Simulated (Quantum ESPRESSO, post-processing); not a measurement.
# AlP/GaP(110) interfaces: a series in the in-plane cubic lattice constant, part 7 of 10

Wanted: a table for AlP/GaP(110) interfaces against the in-plane cubic lattice constant, and what can be fitted to it.

Quantum ESPRESSO 7.5; plane-wave DFT, LDA, GBRV ultrasoft pseudopotentials.

So far. Step 11 (Relaxing cell and ions, 5.349 Å):  The last row is no step: it is a fresh SCF in the final cell with a new plane-wave basis, +0 meV from the row before.

The structure was built from a prototype and need not be the compound's stable phase.

**13. Variable-cell relaxation, 5.349 Å**

System of this step: GaP, held at a = 5.349 Å in the (110) plane. The structure is orthorhombic, space group Imm2 (No. 44). Conventional cell: a = 3.782 Å, b = 3.860 Å, c = 5.349 Å, α = 90.00°, β = 90.00°, γ = 90.00°. Nearest to Ga lie 4 P at 2.32 to 2.35 Å. Nearest to P lie 4 Ga at 2.32 to 2.35 Å. Farther neighbours are not listed.

m1.relax.in

```
&control
  prefix = 'm1.relax'
  outdir = './out'
  pseudo_dir = './pseudo'
  nstep = 70
  forc_conv_thr = 0.0004
  calculation = 'vc-relax'
/
&system
  ibrav = 0
  nat = 4
  ntyp = 2
  ecutwfc = 48
  ecutrho = 240
  occupations = 'smearing'
  smearing = 'fd'
  degauss = 0.002
/
&electrons
  conv_thr = 1e-09
  mixing_beta = 0.4
  electron_maxstep = 120
/
&ions
/
&cell
  cell_dofree = 'z'
  press_conv_thr = 0.4
/
ATOMIC_SPECIES
  Ga  69.7230  ga_lda_v1.4.uspp.F.UPF
  P   30.9738  p_lda_v1.5.uspp.F.UPF
CELL_PARAMETERS angstrom
  5.34900000000000 0.00000000000000 0.00000000000000
  0.00000000000000 3.78231417256684 0.00000000000000
  0.00000000000000 0.00000000000000 3.85985161310446
ATOMIC_POSITIONS crystal
  Ga  0.000000000000 0.000000000000 0.000000000000
  P   0.250000000000 0.500000000000 0.000000000000
  Ga  0.500000000000 0.500000000000 0.500000000000
  P   0.750000000000 0.000000000000 0.500000000000
K_POINTS automatic
  3 4 4 0 0 0
```

On the command line:

```console
$ OMP_NUM_THREADS=1 mpirun -n 4 pw.x -nk 2 -in m1.relax.in > m1.relax.out
```

The log of the run:

```text
[banner, memory and clock lines left out]
Program PWSCF v.7.5 starts
[...]
Message from routine setup:
[...]
number of electrons       =        48.00
     number of Kohn-Sham states=           29
     kinetic-energy cutoff     =      48.0000  Ry
     charge density cutoff     =     240.0000  Ry
[...]
number of k points=    18  Fermi-Dirac smearing, width (Ry)=  0.0020
[...]
Dense  grid:    33089 G-vectors     FFT dimensions: (  50,  36,  36)
[...]
Starting wfcs are   32 randomized atomic wfcs
[...]
estimated scf accuracy    <      14.15937259 Ry
[...]
estimated scf accuracy    <       1.86378324 Ry
[...]
estimated scf accuracy    <       0.20195412 Ry
[...]
estimated scf accuracy    <       0.00528134 Ry
[...]
estimated scf accuracy    <       0.00062243 Ry
[...]
estimated scf accuracy    <       0.00032684 Ry
[...]
estimated scf accuracy    <       0.00000619 Ry
[...]
estimated scf accuracy    <       0.00000298 Ry
[...]
estimated scf accuracy    <       0.00000006 Ry
[...]
estimated scf accuracy    <          4.2E-09 Ry
[...]
estimated scf accuracy    <          2.0E-09 Ry
[...]
the Fermi energy is     8.6235 ev
!    total energy              =    -861.18336054 Ry
     estimated scf accuracy    <          2.8E-11 Ry
     smearing contrib. (-TS)   =      -0.00000000 Ry
     internal energy E=F+TS    =    -861.18336054 Ry
[...]
one-electron contribution =    -785.67903336 Ry
     hartree contribution      =     409.68598377 Ry
     xc contribution           =    -107.46203755 Ry
     ewald contribution        =    -377.72827340 Ry
     convergence has been achieved in  12 iterations
[...]
Total force =     0.013140     Total SCF correction =     0.000008
[...]
estimated scf accuracy    <       0.00000861 Ry
[...]
estimated scf accuracy    <       0.00000145 Ry
[...]
estimated scf accuracy    <       0.00000013 Ry
[...]
estimated scf accuracy    <          9.5E-09 Ry
[...]
the Fermi energy is     8.6987 ev
!    total energy              =    -861.18359741 Ry
     estimated scf accuracy    <          6.8E-10 Ry
     smearing contrib. (-TS)   =      -0.00000000 Ry
     internal energy E=F+TS    =    -861.18359741 Ry
[...]
one-electron contribution =    -785.08594286 Ry
     hartree contribution      =     409.44826867 Ry
     xc contribution           =    -107.46815868 Ry
     ewald contribution        =    -378.07776454 Ry
     convergence has been achieved in   5 iterations
[...]
Total force =     0.006033     Total SCF correction =     0.000395
[...]
estimated scf accuracy    <       0.00000833 Ry
[...]
estimated scf accuracy    <       0.00000134 Ry
[...]
estimated scf accuracy    <       0.00000012 Ry
[...]
estimated scf accuracy    <       0.00000001 Ry
[...]
estimated scf accuracy    <          6.5E-10 Ry
[...]
estimated scf accuracy    <          8.9E-11 Ry
[...]
the Fermi energy is     8.7736 ev
!    total energy              =    -861.18366495 Ry
     estimated scf accuracy    <          5.8E-12 Ry
     smearing contrib. (-TS)   =      -0.00000000 Ry
     internal energy E=F+TS    =    -861.18366495 Ry
[...]
one-electron contribution =    -784.47935868 Ry
     hartree contribution      =     409.20571815 Ry
     xc contribution           =    -107.47467176 Ry
     ewald contribution        =    -378.43535266 Ry
     convergence has been achieved in   7 iterations
[...]
Total force =     0.001088     Total SCF correction =     0.000016
[...]
estimated scf accuracy    <       0.00000003 Ry
[...]
estimated scf accuracy    <          7.1E-09 Ry
[...]
estimated scf accuracy    <          4.5E-10 Ry
[...]
estimated scf accuracy    <          1.4E-11 Ry
[...]
the Fermi energy is     8.7734 ev
!    total energy              =    -861.18366598 Ry
     estimated scf accuracy    <          2.7E-12 Ry
     smearing contrib. (-TS)   =      -0.00000000 Ry
     internal energy E=F+TS    =    -861.18366598 Ry
[...]
one-electron contribution =    -784.47968877 Ry
     hartree contribution      =     409.20595425 Ry
     xc contribution           =    -107.47469880 Ry
     ewald contribution        =    -378.43523267 Ry
     convergence has been achieved in   5 iterations
[...]
Total force =     0.000530     Total SCF correction =     0.000011
[...]
estimated scf accuracy    <       0.00000005 Ry
[...]
estimated scf accuracy    <       0.00000001 Ry
[...]
estimated scf accuracy    <          8.9E-10 Ry
[...]
estimated scf accuracy    <          1.5E-10 Ry
[...]
the Fermi energy is     8.7790 ev
!    total energy              =    -861.18366679 Ry
     estimated scf accuracy    <          4.4E-12 Ry
     smearing contrib. (-TS)   =      -0.00000000 Ry
     internal energy E=F+TS    =    -861.18366679 Ry
[...]
one-electron contribution =    -784.43324413 Ry
     hartree contribution      =     409.18757981 Ry
     xc contribution           =    -107.47526255 Ry
     ewald contribution        =    -378.46273992 Ry
     convergence has been achieved in   5 iterations
[...]
Total force =     0.000003     Total SCF correction =     0.000004
[...]
estimated scf accuracy    <       0.00000001 Ry
[...]
estimated scf accuracy    <          2.0E-09 Ry
[...]
estimated scf accuracy    <          1.6E-10 Ry
[...]
estimated scf accuracy    <          3.1E-11 Ry
[...]
the Fermi energy is     8.7833 ev
!    total energy              =    -861.18366694 Ry
     estimated scf accuracy    <          1.5E-12 Ry
     smearing contrib. (-TS)   =      -0.00000000 Ry
     internal energy E=F+TS    =    -861.18366694 Ry
[...]
one-electron contribution =    -784.39712466 Ry
     hartree contribution      =     409.17321376 Ry
     xc contribution           =    -107.47567773 Ry
     ewald contribution        =    -378.48407832 Ry
     convergence has been achieved in   5 iterations
[...]
Total force =     0.000054     Total SCF correction =     0.000005
[...]
number of electrons       =        48.00
     number of Kohn-Sham states=           29
     kinetic-energy cutoff     =      48.0000  Ry
     charge density cutoff     =     240.0000  Ry
[...]
number of k points=    18  Fermi-Dirac smearing, width (Ry)=  0.0020
[...]
Dense  grid:    32893 G-vectors     FFT dimensions: (  50,  36,  36)
[...]
Starting wfcs are   32 randomized atomic wfcs
[...]
estimated scf accuracy    <      15.54420348 Ry
[...]
estimated scf accuracy    <       2.34668801 Ry
[...]
estimated scf accuracy    <       0.26905139 Ry
[...]
estimated scf accuracy    <       0.00280261 Ry
[...]
estimated scf accuracy    <       0.00057004 Ry
[...]
estimated scf accuracy    <       0.00039819 Ry
[...]
estimated scf accuracy    <       0.00000281 Ry
[...]
estimated scf accuracy    <       0.00000240 Ry
[...]
estimated scf accuracy    <       0.00000004 Ry
[...]
estimated scf accuracy    <          9.1E-10 Ry
[...]
estimated scf accuracy    <          4.8E-10 Ry
[...]
estimated scf accuracy    <          3.8E-11 Ry
[...]
the Fermi energy is     8.7834 ev
!    total energy              =    -861.18360716 Ry
     estimated scf accuracy    <          6.2E-12 Ry
     smearing contrib. (-TS)   =      -0.00000000 Ry
     internal energy E=F+TS    =    -861.18360716 Ry
[...]
one-electron contribution =    -784.39704312 Ry
     hartree contribution      =     409.17319684 Ry
     xc contribution           =    -107.47568256 Ry
     ewald contribution        =    -378.48407832 Ry
     convergence has been achieved in  13 iterations
[...]
Total force =     0.000052     Total SCF correction =     0.000001
[...]
```

Wall time 51 s (4 MPI ranks of Arm Neoverse V1, shared host); peak memory 0.35 GiB.

Step by step:

| step | energy less that of the first step (eV) | largest force (eV/Å) | volume (Å³) |
| --- | --- | --- | --- |
| 1 | 0.0000 | 0.1690 | 78.09 |
| 2 | -0.0032 | 0.0776 | 77.88 |
| 3 | -0.0041 | 0.0140 | 77.67 |
| 4 | -0.0042 | 0.0068 | 77.67 |
| 5 | -0.0042 | 0.0000 | 77.65 |
| 6 | -0.0042 | 0.0007 | 77.64 |
| 7 | -0.0034 | 0.0007 | 77.64 |

| cell as run | before | after | change |
| --- | --- | --- | --- |
| a (Å) | 5.349 | 5.349 | +0.0 % |
| b (Å) | 3.782 | 3.782 | +0.0 % |
| c (Å) | 3.860 | 3.837 | -0.6 % |
| volume (Å³/atom) | 19.52 | 19.41 | -0.6 % |

 The last row is no step: it is a fresh SCF in the final cell with a new plane-wave basis, +1 meV from the row before.

This step gave:

```
free energy  : -11716.9999 eV
Fermi energy : 8.783 eV
```

**14. Ground state, 5.349 Å**

m1.bulk.in

```
&control
  prefix = 'm1.bulk'
  outdir = './out'
  pseudo_dir = './pseudo'
  calculation = 'scf'
  tprnfor = .true.
/
&system
  ibrav = 0
  nat = 4
  ntyp = 2
  ecutwfc = 40
  ecutrho = 200
  occupations = 'smearing'
  smearing = 'fd'
  degauss = 0.002
  nbnd = 28
/
&electrons
  conv_thr = 1e-09
  mixing_beta = 0.4
  electron_maxstep = 120
/
ATOMIC_SPECIES
  Ga  69.7230  ga_lda_v1.4.uspp.F.UPF
  P   30.9738  p_lda_v1.5.uspp.F.UPF
CELL_PARAMETERS angstrom
  5.34900000000000 0.00000000000000 0.00000000000000
  0.00000000000000 3.78231417300000 0.00000000000000
  0.00000000000000 0.00000000000000 3.83738478400000
ATOMIC_POSITIONS crystal
  Ga  -0.001080884000 0.000000000000 0.000000000000
  P   0.251080813600 0.500000000000 0.000000000000
  Ga  0.498919260600 0.500000000000 0.500000000000
  P   0.751080809700 0.000000000000 0.500000000000
K_POINTS automatic
  6 8 8 0 0 0
```

On the command line:

```console
$ OMP_NUM_THREADS=1 mpirun -n 4 pw.x -nk 4 -in m1.bulk.in > m1.bulk.out
```

The log of the run:

```text
[banner, memory and clock lines left out]
Program PWSCF v.7.5 starts
[...]
Message from routine setup:
[...]
number of electrons       =        48.00
     number of Kohn-Sham states=           28
     kinetic-energy cutoff     =      40.0000  Ry
     charge density cutoff     =     200.0000  Ry
[...]
number of k points=   100  Fermi-Dirac smearing, width (Ry)=  0.0020
[...]
Dense  grid:    24989 G-vectors     FFT dimensions: (  45,  36,  36)
[...]
Starting wfcs are   32 randomized atomic wfcs
[...]
estimated scf accuracy    <      14.25028418 Ry
[...]
estimated scf accuracy    <       1.89830263 Ry
[...]
estimated scf accuracy    <       0.20700812 Ry
[...]
estimated scf accuracy    <       0.00980656 Ry
[...]
estimated scf accuracy    <       0.00017712 Ry
[...]
estimated scf accuracy    <       0.00013362 Ry
[...]
estimated scf accuracy    <       0.00003192 Ry
[...]
estimated scf accuracy    <       0.00000188 Ry
[...]
estimated scf accuracy    <       0.00000021 Ry
[...]
estimated scf accuracy    <          2.7E-09 Ry
[...]
estimated scf accuracy    <          2.6E-09 Ry
[...]
the Fermi energy is     8.7074 ev
!    total energy              =    -861.18636980 Ry
     estimated scf accuracy    <          4.2E-11 Ry
     smearing contrib. (-TS)   =      -0.00000000 Ry
     internal energy E=F+TS    =    -861.18636980 Ry
[...]
one-electron contribution =    -784.40024840 Ry
     hartree contribution      =     409.17015636 Ry
     xc contribution           =    -107.47219945 Ry
     ewald contribution        =    -378.48407831 Ry
     convergence has been achieved in  12 iterations
[...]
Total force =     0.000029     Total SCF correction =     0.000003
[...]
```

It took 40 s on 4 MPI ranks; peak memory 0.39 GiB.

Numbers from this step:

- free energy: -11717.0375 eV
- Fermi energy: 8.707 eV
- valence top, on the run's zero: 8.094 eV
- conduction bottom, on the run's zero: 9.353 eV
- gap by band count: 1.258 eV

**15. Ground state, 5.349 Å**

System of this step: AlP/GaP(110) superlattice, 6 + 6 layers, a = 5.349 Å in the plane. The cell holds 24 atoms: 6 Al, 12 P and 6 Ga. Its edges and angles: a = 5.349 Å, b = 3.782 Å, c = 23.188 Å, α = 90.0°, β = 90.0°, γ = 90.0°. The structure's axis is c.

m1.scf.in

```
&control
  prefix = 'm1.scf'
  outdir = './out'
  pseudo_dir = './pseudo'
  calculation = 'scf'
  tprnfor = .true.
/
&system
  ibrav = 0
  nat = 24
  ntyp = 3
  ecutwfc = 40
  ecutrho = 200
  occupations = 'smearing'
  smearing = 'fd'
  degauss = 0.002
/
&electrons
  conv_thr = 1e-08
  mixing_beta = 0.4
  electron_maxstep = 160
  mixing_mode = 'TF'
  mixing_ndim = 12
/
ATOMIC_SPECIES
  Al  26.9815  al_lda_v1.uspp.F.UPF
  P   30.9738  p_lda_v1.5.uspp.F.UPF
  Ga  69.7230  ga_lda_v1.4.uspp.F.UPF
CELL_PARAMETERS angstrom
  5.34900000000000 0.00000000000000 0.00000000000000
  0.00000000000000 3.78231417300000 0.00000000000000
  0.00000000000000 0.00000000000000 23.18807551500000
ATOMIC_POSITIONS crystal
  Al  -0.002353314100 0.000000000000 0.000000000000
  P   0.252353310300 0.500000000000 0.000000000000
  Al  0.497646688200 0.500000000000 0.083921878693
  P   0.752353315600 0.000000000000 0.083921878693
  Al  -0.002353314100 0.000000000000 0.167843757387
  P   0.252353310300 0.500000000000 0.167843757387
  Al  0.497646688200 0.500000000000 0.251765636080
  P   0.752353315600 0.000000000000 0.251765636080
  Al  -0.002353314100 0.000000000000 0.335687514773
  P   0.252353310300 0.500000000000 0.335687514773
  Al  0.497646688200 0.500000000000 0.419609393466
  P   0.752353315600 0.000000000000 0.419609393466
  Ga  -0.001080884000 0.000000000000 0.503531272160
  P   0.251080813600 0.500000000000 0.503531272160
  Ga  0.498919260600 0.500000000000 0.586276060133
  P   0.751080809700 0.000000000000 0.586276060133
  Ga  -0.001080884000 0.000000000000 0.669020848106
  P   0.251080813600 0.500000000000 0.669020848106
  Ga  0.498919260600 0.500000000000 0.751765636080
  P   0.751080809700 0.000000000000 0.751765636080
  Ga  -0.001080884000 0.000000000000 0.834510424053
  P   0.251080813600 0.500000000000 0.834510424053
  Ga  0.498919260600 0.500000000000 0.917255212027
  P   0.751080809700 0.000000000000 0.917255212027
K_POINTS automatic
  4 6 1 0 0 0
```

On the command line:

```console
$ OMP_NUM_THREADS=1 mpirun -n 4 pw.x -nk 2 -in m1.scf.in > m1.scf.out
```

The log of the run:

```text
[banner, memory and clock lines left out]
Program PWSCF v.7.5 starts
[...]
Message from routine setup:
[...]
number of electrons       =       192.00
     number of Kohn-Sham states=          115
     kinetic-energy cutoff     =      40.0000  Ry
     charge density cutoff     =     200.0000  Ry
[...]
number of k points=    12  Fermi-Dirac smearing, width (Ry)=  0.0020
[...]
Dense  grid:   151213 G-vectors     FFT dimensions: (  45,  36, 200)
[...]
Starting wfcs are  144 randomized atomic wfcs
[...]
estimated scf accuracy    <    1997.21737529 Ry
[...]
negative rho (up, down):  5.061E-01 0.000E+00
[...]
estimated scf accuracy    <    1353.06871298 Ry
[...]
negative rho (up, down):  1.028E-01 0.000E+00
[...]
estimated scf accuracy    <      30.69888425 Ry
[...]
negative rho (up, down):  1.030E-03 0.000E+00
[...]
estimated scf accuracy    <       7.96842582 Ry
[...]
negative rho (up, down):  2.741E-03 0.000E+00
[...]
estimated scf accuracy    <      36.31844087 Ry
[...]
negative rho (up, down):  5.884E-03 0.000E+00
[...]
estimated scf accuracy    <      23.01182652 Ry
[...]
negative rho (up, down):  2.134E-02 0.000E+00
[...]
estimated scf accuracy    <       1.92771797 Ry
[...]
negative rho (up, down):  1.237E-02 0.000E+00
[...]
estimated scf accuracy    <       0.45352673 Ry
[...]
negative rho (up, down):  2.944E-03 0.000E+00
[...]
estimated scf accuracy    <       0.38779365 Ry
[...]
estimated scf accuracy    <       0.29957109 Ry
[...]
estimated scf accuracy    <       0.17159822 Ry
[...]
negative rho (up, down):  2.056E-06 0.000E+00
[...]
estimated scf accuracy    <       0.11662397 Ry
[...]
negative rho (up, down):  1.058E-06 0.000E+00
[...]
estimated scf accuracy    <       0.04169883 Ry
[...]
negative rho (up, down):  3.472E-06 0.000E+00
[...]
estimated scf accuracy    <       0.02148977 Ry
[...]
estimated scf accuracy    <       0.00493116 Ry
[...]
estimated scf accuracy    <       0.00144503 Ry
[...]
estimated scf accuracy    <       0.00003079 Ry
[...]
estimated scf accuracy    <       0.00002376 Ry
[...]
estimated scf accuracy    <       0.00000510 Ry
[...]
estimated scf accuracy    <       0.00000072 Ry
[...]
estimated scf accuracy    <       0.00000048 Ry
[...]
estimated scf accuracy    <       0.00000023 Ry
[...]
estimated scf accuracy    <       0.00000015 Ry
[...]
estimated scf accuracy    <       0.00000010 Ry
[...]
estimated scf accuracy    <       0.00000003 Ry
[...]
estimated scf accuracy    <       0.00000002 Ry
[...]
the Fermi energy is     7.3175 ev
!    total energy              =   -2717.30896454 Ry
     estimated scf accuracy    <          4.5E-09 Ry
     smearing contrib. (-TS)   =      -0.00000000 Ry
     internal energy E=F+TS    =   -2717.30896454 Ry
[...]
one-electron contribution =   -5438.22754601 Ry
     hartree contribution      =    2787.77708796 Ry
     xc contribution           =    -383.69676839 Ry
     ewald contribution        =     316.83826190 Ry
     convergence has been achieved in  27 iterations
[...]
Total force =     0.009571     Total SCF correction =     0.000197
[...]
```

The job ended after 8.1 min (4 MPI ranks; peak memory 1.4 GiB; 32 min of CPU time).

Read from the output:

| Property | Result |
| --- | --- |
| free energy | -36970.8719 eV |
| Fermi energy | 7.317 eV |

**16. The line-up**

Numbers from this step:

```
mean potential in the stack, first crystal                       : 2.199 eV
valence top over the bulk's mean potential, first crystal        : 4.240 eV
slope of the running mean in the stack, first crystal            : 3.09e-4 eV/Å
period along the stack, first crystal                            : 3.892 Å
mean potential in the stack, second crystal                      : 1.916 eV
valence top over the bulk's mean potential, second crystal       : 4.976 eV
conduction bottom over the bulk's mean potential, second crystal : 6.234 eV
slope of the running mean in the stack, second crystal           : -1.89e-4 eV/Å
period along the stack, second crystal                           : 3.837 Å
```

[end of part 7 of 10]

[Logs are printed without paths, hosts, clocks, repeated set-up lines and the standing remarks that a program may print on its own settings, such as how far it seeks lower states.]

[Hosts, paths, dates, database ids (printed as entryN), source tags and the programs' standing remarks are cut or masked in the printed files.]

[Maps of the electrostatic potential energy from the unnamed code leave out the sawtooth potential of an applied field or a dipole correction, so their vacuum need not be flat; planar profiles and work functions include it.]
